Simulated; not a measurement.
# MgO (001) on TiC(001): work function and capacitance

How does MgO (001) on TiC(001) act as a gate dielectric or work-function layer?

Calculated with an electronic-structure code; plane-wave DFT, LDA, built-in PAW.

Most raw output is cut from this account.

**1. The starting structure**

The cell holds 8 atoms: 4 Ti and 4 C. Its edges and angles: a = 2.977 Å, b = 2.977 Å, c = 24.643 Å, α = 90.0°, β = 90.0°, γ = 90.0°. Vacuum lies along c.

**2. The bare metal**

The metal alone, strained to the film's lattice, gives the work function from which the change is counted. The dipole correction removes the false field that a one-sided slab makes across the periodic vacuum, so each face gets a flat vacuum level of its own.

input.yaml

```yaml
crystal:
  lattice:
    - [2.97691955, 0.0, 0.0]
    - [0.0, 2.97691955, 0.0]
    - [0.0, 0.0, 24.6426870949]
  atoms:
    - { symbol: Ti, position: [0.5, 0.5, 0.3652199115] }
    - { symbol: C, position: [0.0, 0.0, 0.3652199115] }
    - { symbol: Ti, position: [0.0, 0.0, 0.4550733038] }
    - { symbol: C, position: [0.5, 0.5, 0.4550733038] }
    - { symbol: Ti, position: [0.5, 0.5, 0.5449266962] }
    - { symbol: C, position: [0.0, 0.0, 0.5449266962] }
    - { symbol: Ti, position: [0.0, 0.0, 0.6347800885] }
    - { symbol: C, position: [0.5, 0.5, 0.6347800885] }
kpoints:
  mp_grid: { grid: [12, 12, 1] }
hamiltonian:
  xc: lda
scf:
  occupations: { method: fermi_dirac, width: 0.1 }
  convergence: { dr2_threshold: 1.0e-09 }
efield:
  axis: 3
  dipole_correction: true
  ramp_position: 0.97
  ramp_width: 0.06
relax:
  f_tol: 0.005
  max_steps: 90
  constraints: [{ sites: [0, 1, 2, 3] }]
output:
  write_potential: true
  write_density: true
  volumetric_format: npy
```

Started as:

```console
$ dft run input.yaml --threads 8 --pin off --max-ram 12288MiB --backend cpu --events-out ev --progress --plain --runs-dir out
```

Elapsed: 12 s, on 8 threads of Arm Neoverse V2, shared host; peak memory 0.75 GiB.

The steps of the relaxation:

```tsv
step	energy less that of the first step (eV)	largest force component (eV/Å)
1	0.0000	1.8983
2	-0.1688	0.5489
3	-0.1876	0.0382
4	-0.1877	0.0086
5	-0.1877	0.0020
```

The run keeps the 8 symmetry operations that it works with, so distortions that break them were not tested.

The atoms that moved most (Å):

```tsv
atom	dx	dy	dz	length
Ti7	0.000	0.000	-0.231	0.231
C8	0.000	0.000	-0.119	0.119
Ti5	0.000	0.000	-0.101	0.101
C6	0.000	0.000	-0.083	0.083
```

Numbers from this step:

```yaml
energy_at_zero_smearing: -10778.2403 eV
work_function_upper_face: 4.720 eV
work_function_lower_face: 4.302 eV
dipole_along_the_normal: -0.02047 e·Å
step_between_the_vacuum_levels: 0.4180 eV
```

Running mean over 2.214 and then 2.105 Å of the planar mean; the ramp of the sawtooth is left out. Table of electron's electrostatic potential energy less the Fermi level by z:

```tsv
z (Å)	electron's electrostatic potential energy less the Fermi level (eV)
4	4.30
5	4.29
6	4.13
7	2.27
8	-2.96
9	-7.51
10	-8.54
11	-8.80
12	-9.15
13	-9.19
14	-9.10
15	-8.61
16	-5.22
17	0.501
18	4.16
19	4.68
20	4.72
21	4.72
```

The relaxation took 5 steps and lowered the energy by 0.19 eV; the largest force on the free atoms ends at 0.0020 eV/Å.

The work function of the upper face is 4.72 eV.

**3. Film on the metal, relaxed, 10 atoms, units 1**

System of this step: 1 unit of MgO (001) on TiC(001). The cell holds 10 atoms: 4 Ti, 4 C, 1 Mg and 1 O. Cell: a = 2.977 Å, b = 2.977 Å, c = 27.016 Å, α = 90.0°, β = 90.0°, γ = 90.0°. Regions: metal, 8 atoms (4 Ti and 4 C); film, 2 atoms (1 Mg and 1 O). Vacuum lies along c.

The structure is relaxed first, because levels and dipoles at a surface follow the positions of the outer atoms.

input.yaml, the sections that differ from step 2:

```yaml
crystal:
  lattice:
    - [2.97691955, 0.0, 0.0]
    - [0.0, 2.97691955, 0.0]
    - [0.0, 0.0, 27.0156870949]
  atoms:
    - { symbol: Ti, position: [0.5, 0.5, 0.333139778] }
    - { symbol: C, position: [0.0, 0.0, 0.333139778] }
    - { symbol: Ti, position: [0.0, 0.0, 0.4151006411] }
    - { symbol: C, position: [0.5, 0.5, 0.4151006411] }
    - { symbol: Ti, position: [0.5, 0.5, 0.4970615042] }
    - { symbol: C, position: [0.0, 0.0, 0.4970615042] }
    - { symbol: Ti, position: [0.0, 0.0, 0.5790223673] }
    - { symbol: C, position: [0.5, 0.5, 0.5790223673] }
    - { symbol: Mg, position: [0.5, 0.5, 0.666860222] }
    - { symbol: O, position: [0.0, 0.0, 0.666860222] }
# kpoints, hamiltonian, scf, efield, relax, output: as in step 2
```

It took 19 s on 8 threads; peak memory 0.95 GiB; 2.3 min of CPU time.

Step by step:

```tsv
step	energy less that of the first step (eV)	largest force component (eV/Å)
1	0.0000	0.8408
2	-0.1376	0.2331
3	-0.1725	0.0863
4	-0.1742	0.0059
5	-0.1742	0.0008
```

Forces are held to the 8 operations that the run works with; a distortion that breaks them can't arise in this run.

The atoms that moved most (Å):

```tsv
atom	dx	dy	dz	length
Mg9	0.000	0.000	-0.337	0.337
O10	0.000	0.000	-0.294	0.294
Ti7	0.000	0.000	-0.162	0.162
C8	0.000	0.000	-0.152	0.152
Ti5	0.000	0.000	-0.085	0.085
C6	0.000	0.000	-0.080	0.080
```

The relaxed structure:

```cif
data_structure
_symmetry_space_group_name_H-M 'P 1'
_symmetry_Int_Tables_number 1
_cell_length_a 2.9769
_cell_length_b 2.9769
_cell_length_c 27.0157
_cell_angle_alpha 90.000
_cell_angle_beta 90.000
_cell_angle_gamma 90.000
_cell_volume 239.41
loop_
_atom_site_label
_atom_site_type_symbol
_atom_site_fract_x
_atom_site_fract_y
_atom_site_fract_z
_atom_site_occupancy
Ti1 Ti 0.50000 0.50000 0.33314 1
C2 C 0.00000 0.00000 0.33314 1
Ti3 Ti 0.00000 0.00000 0.41510 1
C4 C 0.50000 0.50000 0.41510 1
Ti5 Ti 0.50000 0.50000 0.49392 1
C6 C 0.00000 0.00000 0.49409 1
Ti7 Ti 0.00000 0.00000 0.57301 1
C8 C 0.50000 0.50000 0.57338 1
Mg9 Mg 0.50000 0.50000 0.65439 1
O10 O 0.00000 0.00000 0.65597 1
```

Numbers from this step:

| Item | Value |
| --- | --- |
| energy at zero smearing | -13238.2374 eV |
| work function, upper face | 3.132 eV |
| work function, lower face | 4.363 eV |
| dipole along the normal | 0.06032 e·Å |
| step between the vacuum levels | -1.232 eV |

Running mean over 2.214 and then 2.105 Å of the planar mean; the ramp of the sawtooth is left out. The electron's electrostatic potential energy less the Fermi level by z:

```tsv
z (Å)	electron's electrostatic potential energy less the Fermi level (eV)
3.5	4.36
4.0	4.36
4.5	4.36
5.0	4.35
5.5	4.31
6.0	4.18
6.5	3.70
7.0	2.32
7.5	-0.0909
8.0	-2.93
8.5	-5.59
9.0	-7.49
9.5	-8.30
10.0	-8.51
10.5	-8.59
11.0	-8.74
11.5	-8.93
12.0	-9.04
12.5	-9.06
13.0	-9.04
13.5	-9.00
14.0	-8.97
14.5	-8.93
15.0	-8.81
15.5	-8.49
16.0	-8.12
16.5	-7.72
17.0	-7.27
17.5	-6.67
18.0	-5.33
18.5	-3.25
19.0	-1.02
19.5	1.09
20.0	2.50
20.5	2.98
21.0	3.09
21.5	3.12
22.0	3.13
22.5	3.13
23.0	3.13
23.5	3.13
```

The relaxation took 5 steps and lowered the energy by 0.17 eV; the largest force on the free atoms ends at 8.4e-4 eV/Å.

The work function is now 3.13 eV, -1.59 eV from the bare metal.

**4. Atoms held, 10 atoms, units 1, field 0.1 V/Å**

A sawtooth potential applies the field, turning back in the middle of the vacuum. With the dipole correction the typed value is the field outside the slab. The induced dipole is small, so the SCF threshold is tight.

input.yaml

```yaml
crystal:
  lattice:
    - [2.97691955, 0.0, 0.0]
    - [0.0, 2.97691955, 0.0]
    - [0.0, 0.0, 27.0156870949]
  atoms:
    - { symbol: Ti, position: [0.5, 0.5, 0.333139778] }
    - { symbol: C, position: [0.0, 0.0, 0.333139778] }
    - { symbol: Ti, position: [0.0, 0.0, 0.4151006411] }
    - { symbol: C, position: [0.5, 0.5, 0.4151006411] }
    - { symbol: Ti, position: [0.5, 0.5, 0.493916598] }
    - { symbol: C, position: [0.0, 0.0, 0.4940927165] }
    - { symbol: Ti, position: [0.0, 0.0, 0.573007651] }
    - { symbol: C, position: [0.5, 0.5, 0.5733781216] }
    - { symbol: Mg, position: [0.5, 0.5, 0.6543941462] }
    - { symbol: O, position: [0.0, 0.0, 0.6559651632] }
kpoints:
  mp_grid: { grid: [12, 12, 1] }
hamiltonian:
  xc: lda
scf:
  occupations: { method: fermi_dirac, width: 0.1 }
  convergence: { dr2_threshold: 1.0e-10 }
efield:
  axis: 3
  dipole_correction: true
  ramp_position: 0.97
  ramp_width: 0.06
  amplitude: 0.1
output:
  write_potential: true
  write_density: true
  volumetric_format: npy
```

It took 9.8 s on 8 threads; peak memory 0.99 GiB.

This step gave:

- energy at zero smearing: -13238.2461 eV
- dipole along the normal: 0.1147 e·Å

The dipole is 0.115 e·Å.

**5. Single point, 10 atoms, units 1, field -0.1 V/Å**

input.yaml, as its differences from that of step 4:

```diff
@@ -28,3 +28,3 @@
   ramp_width: 0.06
-  amplitude: 0.1
+  amplitude: -0.1
 output:
```

It took 10 s on 8 threads; peak memory 0.99 GiB; 76 s of CPU time.

This step gave:

* energy at zero smearing: -13238.2340 eV
* dipole along the normal: 0.005859 e·Å

The dipole is 0.00586 e·Å.

**6. Relaxing in the field, 10 atoms, units 1, field 0.1 V/Å**

Now the atoms may follow the field. A weak field makes forces of meV/Å to tens of meV/Å, so the force tolerance is set well below the usual one.

input.yaml, as its differences from that of step 5:

```diff
@@ -28,3 +28,7 @@
   ramp_width: 0.06
-  amplitude: -0.1
+  amplitude: 0.1
+relax:
+  f_tol: 0.001
+  max_steps: 60
+  constraints: [{ sites: [0, 1, 2, 3] }]
 output:
```

The job ended after 18 s (8 threads; peak memory 0.92 GiB; 2.2 min of CPU time).

Hardly anything moved in the relaxation; the energy changed by under 0.2 meV an atom.

This step gave:

- energy at zero smearing: -13238.2462 eV
- dipole along the normal: 0.1172 e·Å

The relaxation took 4 steps and lowered the energy by 1.2e-4 eV; the largest force on the free atoms ends at 9.1e-4 eV/Å.

The dipole is 0.117 e·Å.

**7. Field on, atoms free, 10 atoms, units 1, field -0.1 V/Å**

The opposite sign, again from the field-free geometry; the difference of the two cancels what relaxes without a field.

input.yaml, as its differences from that of step 6:

```diff
@@ -28,3 +28,3 @@
   ramp_width: 0.06
-  amplitude: 0.1
+  amplitude: -0.1
 relax:
```

The job ended after 18 s (8 threads; peak memory 0.92 GiB; 2.2 min of CPU time).

Hardly anything moved in the relaxation; the energy changed by under 0.2 meV an atom.

This step gave:

```
energy at zero smearing : -13238.2342 eV
dipole along the normal : 0.003466 e·Å
```

The relaxation took 4 steps and lowered the energy by 1.2e-4 eV; the largest force on the free atoms ends at 9.0e-4 eV/Å.

The dipole is 0.00347 e·Å.

**8. Film on the metal, relaxed, 12 atoms, units 2**

System of this step: 2 units of MgO (001) on TiC(001). The cell holds 12 atoms: 4 Ti, 4 C, 2 Mg and 2 O. Cell: a = 2.977 Å, b = 2.977 Å, c = 29.121 Å, α = 90.0°, β = 90.0°, γ = 90.0°. Regions: metal, 8 atoms (4 Ti and 4 C); film, 4 atoms (2 Mg and 2 O). Vacuum lies along c.

The next thickness, treated alike, to see whether the work function has settled and what the added layers screen.

input.yaml

```yaml
crystal:
  lattice:
    - [2.97691955, 0.0, 0.0]
    - [0.0, 2.97691955, 0.0]
    - [0.0, 0.0, 29.1206870949]
  atoms:
    - { symbol: Ti, position: [0.5, 0.5, 0.3090586417] }
    - { symbol: C, position: [0.0, 0.0, 0.3090586417] }
    - { symbol: Ti, position: [0.0, 0.0, 0.3850949325] }
    - { symbol: C, position: [0.5, 0.5, 0.3850949325] }
    - { symbol: Ti, position: [0.5, 0.5, 0.4611312233] }
    - { symbol: C, position: [0.0, 0.0, 0.4611312233] }
    - { symbol: Ti, position: [0.0, 0.0, 0.5371675141] }
    - { symbol: C, position: [0.5, 0.5, 0.5371675141] }
    - { symbol: Mg, position: [0.5, 0.5, 0.6186559759] }
    - { symbol: O, position: [0.0, 0.0, 0.6186559759] }
    - { symbol: Mg, position: [0.0, 0.0, 0.6909413583] }
    - { symbol: O, position: [0.5, 0.5, 0.6909413583] }
kpoints:
  mp_grid: { grid: [12, 12, 1] }
hamiltonian:
  xc: lda
scf:
  occupations: { method: fermi_dirac, width: 0.1 }
  convergence: { dr2_threshold: 1.0e-09 }
efield:
  axis: 3
  dipole_correction: true
  ramp_position: 0.97
  ramp_width: 0.06
relax:
  f_tol: 0.005
  max_steps: 90
  constraints: [{ sites: [0, 1, 2, 3] }]
output:
  dos: { projected: true, e_range: [-8, 6] }
  bader: true
  write_potential: true
  write_density: true
  volumetric_format: npy
  elf: true
```

Run time: 41 s. Hardware: 8 threads; peak memory 1.2 GiB; 5.2 min of CPU time.

This run has no spin polarisation, although Ti can carry a moment.

Step by step:

```tsv
step	energy less that of the first step (eV)	largest force component (eV/Å)
1	0.0000	0.5396
2	-0.1343	0.2602
3	-0.1759	0.1309
4	-0.1790	0.0445
5	-0.1791	0.0178
6	-0.1791	0.0015
```

The run keeps the 8 symmetry operations that it works with, so distortions that break them were not tested.

The atoms that moved most (Å):

```tsv
atom	dx	dy	dz	length
Mg11	0.000	0.000	-0.374	0.374
O12	0.000	0.000	-0.332	0.332
O10	0.000	0.000	-0.320	0.320
Mg9	0.000	0.000	-0.312	0.312
Ti7	0.000	0.000	-0.166	0.166
C8	0.000	0.000	-0.151	0.151
Ti5	0.000	0.000	-0.084	0.084
C6	0.000	0.000	-0.081	0.081
```

Numbers from this step:

```yaml
energy_at_zero_smearing: -15698.2695 eV
work_function_upper_face: 3.114 eV
work_function_lower_face: 4.372 eV
dipole_along_the_normal: 0.06161 e·Å
step_between_the_vacuum_levels: -1.258 eV
```

The density of states has structure finer than the step of the table below, so its rows give means over 0.25 eV, whole bins alone (the curve runs from -8 to 2 eV). Peaks (eV: height): -3.960: 10.5, -3.860: 10.7, -3.260: 10.1, -2.950: 10.1, -2.810: 14.9, -2.420: 11.9, -2.040: 11.3.

Table of density of states by energy, zero at the Fermi level; means over each step:

```tsv
energy (eV)	density of states (states/eV a cell)
-6.75	0
-6.50	0.351
-6.25	1.75
-6.00	3.67
-5.75	4.12
-5.50	4.02
-5.25	1.92
-5.00	2.95
-4.75	3.73
-4.50	4.02
-4.25	6.17
-4.00	8.05
-3.75	8.51
-3.50	6.70
-3.25	9.20
-3.00	8.91
-2.75	12.5
-2.50	10.2
-2.25	9.71
-2.00	9.80
-1.75	6.48
-1.50	4.47
-1.25	4.53
-1.00	4.85
-0.75	2.82
-0.50	1.47
-0.25	1.12
0.00	1.36
0.25	1.05
0.50	1.34
0.75	2.16
1.00	2.16
1.25	2.18
1.50	4.98
1.75	4.94
```

Projected DOS per atom over height of the atomic layer and energy from the Fermi level. Layers: TiC TiC TiC TiC MgO MgO from below.

Ten even steps from '_' (0.00 states/eV) to '@' (1.51 states/eV), each cell a mean:
```
++------____
--::::::____
::......____
..__________
..____..____
..____..____
==::::==____
==::::==____
%%++++##____
%%######..__
++##%%++::##
::------++@@
::==----++++
::--==::==++
__::::..::::
__......::..
______..++--
________**==
________..__
____________
____________
____________
```
Columns: height of the atomic layer (Å) from 9 to 19.8; rows upwards: energy from the Fermi level (eV) from -7.95 to 1.95.

Electrostatic potential energy in the ca plane at fractional y = 0.000, with atoms of C and Ti and O and Mg within 0.2 Å of it. With pseudopotentials it is smooth inside the atoms' cores, unlike the true potential.

Ten even steps from '0' (-40 eV) to '9' (8 eV), each cell a mean:
```
99999999999999999999700277411147600277311258
99999999999999999999975798633468865788533479
99999999999999999999999999877789998999877899
99999999999999999999999999999999999999999999
99999999999999999999999999988899999999988899
99999999999999999999988899755689988898755689
99999999999999999999831588521258731587421368
99999999999999999999600177310147500176210158
```
Columns run along c (16.0 Å, from fractional 0.03 to 0.58 of the cell; values clipped at the 3rd and 97th percentile), rows up along a (3.0 Å). Atoms in or near the plane, at fractional coordinates: C at (0.31, 0.00), Ti at (0.39, 0.00), C at (0.46, 0.00), Ti at (0.53, 0.00).

Valence density in the ca plane at fractional y = 0.000, with atoms of C and Ti and O and Mg within 0.2 Å of it. It is the smooth field of the valence electrons, not physical close to the nuclei.

Ten steps, logarithmic in the rise over the least value, from '0' (0 e/Å³) to '9' (25 e/Å³), each cell a mean:
```
32367752244432467642356631378610000000000000
21135421223321245421134321134200000000000000
11112111112211112110111110000000000000000000
11111111111111111110000000000000000000000000
11111111111111111110011100000000000000000000
11123311122221123211123211012100000000000000
21256642234322356631245531257410000000000000
32367752344432478742367642489720000000000000
```
Columns run along c (16.0 Å, from fractional 0.33 to 0.88 of the cell), rows up along a (3.0 Å). Atoms in or near the plane, at fractional coordinates: Ti at (0.39, 0.00), C at (0.46, 0.00), Ti at (0.53, 0.00), O at (0.61, 0.00), Mg at (0.68, 0.00).

ELF in the ca plane at fractional y = 0.000, with atoms of C and Ti and O and Mg within 0.2 Å of it. It is the smooth field of the valence electrons, not physical close to the nuclei.

Ten even steps from '0' (0.00) to '9' (0.80), each cell a mean:
```
74783464653974793564743997992344400000000000
99983146413899982256412799971022100000000000
77752111112577652111111256531000000000000000
44322222222233322222321111100011100000000000
65532111112345432112211123310000000000000000
99862123212789872123201589851001000000000000
98983366633987983466622899982244300000000000
41583651564951693641653974892333510000000000
```
Columns run along c (16.0 Å, from fractional 0.30 to 0.84 of the cell), rows up along a (3.0 Å). Atoms in or near the plane, at fractional coordinates: C at (0.31, 0.00), Ti at (0.39, 0.00), C at (0.46, 0.00), Ti at (0.53, 0.00), O at (0.61, 0.00), Mg at (0.68, 0.00).

The relaxation took 6 steps and lowered the energy by 0.18 eV; the largest force on the free atoms ends at 0.0015 eV/Å.

The work function is now 3.11 eV, -1.61 eV from the bare metal.

**9. Single point, 12 atoms, units 2, field 0.1 V/Å**

input.yaml

```yaml
crystal:
  lattice:
    - [2.97691955, 0.0, 0.0]
    - [0.0, 2.97691955, 0.0]
    - [0.0, 0.0, 29.1206870949]
  atoms:
    - { symbol: Ti, position: [0.5, 0.5, 0.3090586417] }
    - { symbol: C, position: [0.0, 0.0, 0.3090586417] }
    - { symbol: Ti, position: [0.0, 0.0, 0.3850949325] }
    - { symbol: C, position: [0.5, 0.5, 0.3850949325] }
    - { symbol: Ti, position: [0.5, 0.5, 0.4582323913] }
    - { symbol: C, position: [0.0, 0.0, 0.4583440076] }
    - { symbol: Ti, position: [0.0, 0.0, 0.5314746261] }
    - { symbol: C, position: [0.5, 0.5, 0.5319964934] }
    - { symbol: Mg, position: [0.5, 0.5, 0.6079286927] }
    - { symbol: O, position: [0.0, 0.0, 0.6076656443] }
    - { symbol: Mg, position: [0.0, 0.0, 0.6781044786] }
    - { symbol: O, position: [0.5, 0.5, 0.6795542573] }
kpoints:
  mp_grid: { grid: [12, 12, 1] }
hamiltonian:
  xc: lda
scf:
  occupations: { method: fermi_dirac, width: 0.1 }
  convergence: { dr2_threshold: 1.0e-10 }
efield:
  axis: 3
  dipole_correction: true
  ramp_position: 0.97
  ramp_width: 0.06
  amplitude: 0.1
output:
  write_potential: true
  write_density: true
  volumetric_format: npy
```

The job ended after 13 s (8 threads; peak memory 1.2 GiB).

The dipole is 0.123 e·Å.

**10. Single point, 12 atoms, units 2, field -0.1 V/Å**

input.yaml, as its differences from that of step 9:

```diff
@@ -30,3 +30,3 @@
   ramp_width: 0.06
-  amplitude: 0.1
+  amplitude: -0.1
 output:
```

Elapsed: 14 s, on 8 threads; peak memory 1.2 GiB; 1.7 min of CPU time.

The dipole is 5.2e-4 e·Å.

**11. Field on, atoms free, 12 atoms, units 2, field 0.1 V/Å**

The same pair of relaxations in the field for this thickness.

input.yaml, as its differences from that of step 10:

```diff
@@ -30,3 +30,7 @@
   ramp_width: 0.06
-  amplitude: -0.1
+  amplitude: 0.1
+relax:
+  f_tol: 0.001
+  max_steps: 60
+  constraints: [{ sites: [0, 1, 2, 3] }]
 output:
```

The job ended after 23 s (8 threads; peak memory 1.1 GiB).

Hardly anything moved in the relaxation; the energy changed by under 0.2 meV an atom.

The relaxation took 4 steps and lowered the energy by 2.3e-4 eV; the largest force on the free atoms ends at 7.9e-4 eV/Å.

The dipole is 0.127 e·Å.

**12. Field on, atoms free, 12 atoms, units 2, field -0.1 V/Å**

input.yaml, as its differences from that of step 11:

```diff
@@ -30,3 +30,3 @@
   ramp_width: 0.06
-  amplitude: 0.1
+  amplitude: -0.1
 relax:
```

Elapsed: 24 s, on 8 threads; peak memory 1.1 GiB.

Hardly anything moved in the relaxation; the energy changed by under 0.2 meV an atom.

The relaxation took 4 steps and lowered the energy by 2.2e-4 eV; the largest force on the free atoms ends at 9.0e-4 eV/Å.

The dipole is -0.00385 e·Å.

(Part 1 of 2 ends here.)

[Logs are printed without paths, hosts, clocks, repeated set-up lines and the standing remarks that a program may print on its own settings, such as how far it seeks lower states.]

[Hosts, paths, dates, database ids (printed as entryN), source tags and the programs' standing remarks are cut or masked in the printed files.]

[Maps of the electrostatic potential energy from the program leave out the sawtooth potential of an applied field or a dipole correction, so their vacuum need not be flat; planar profiles and work functions include it.]
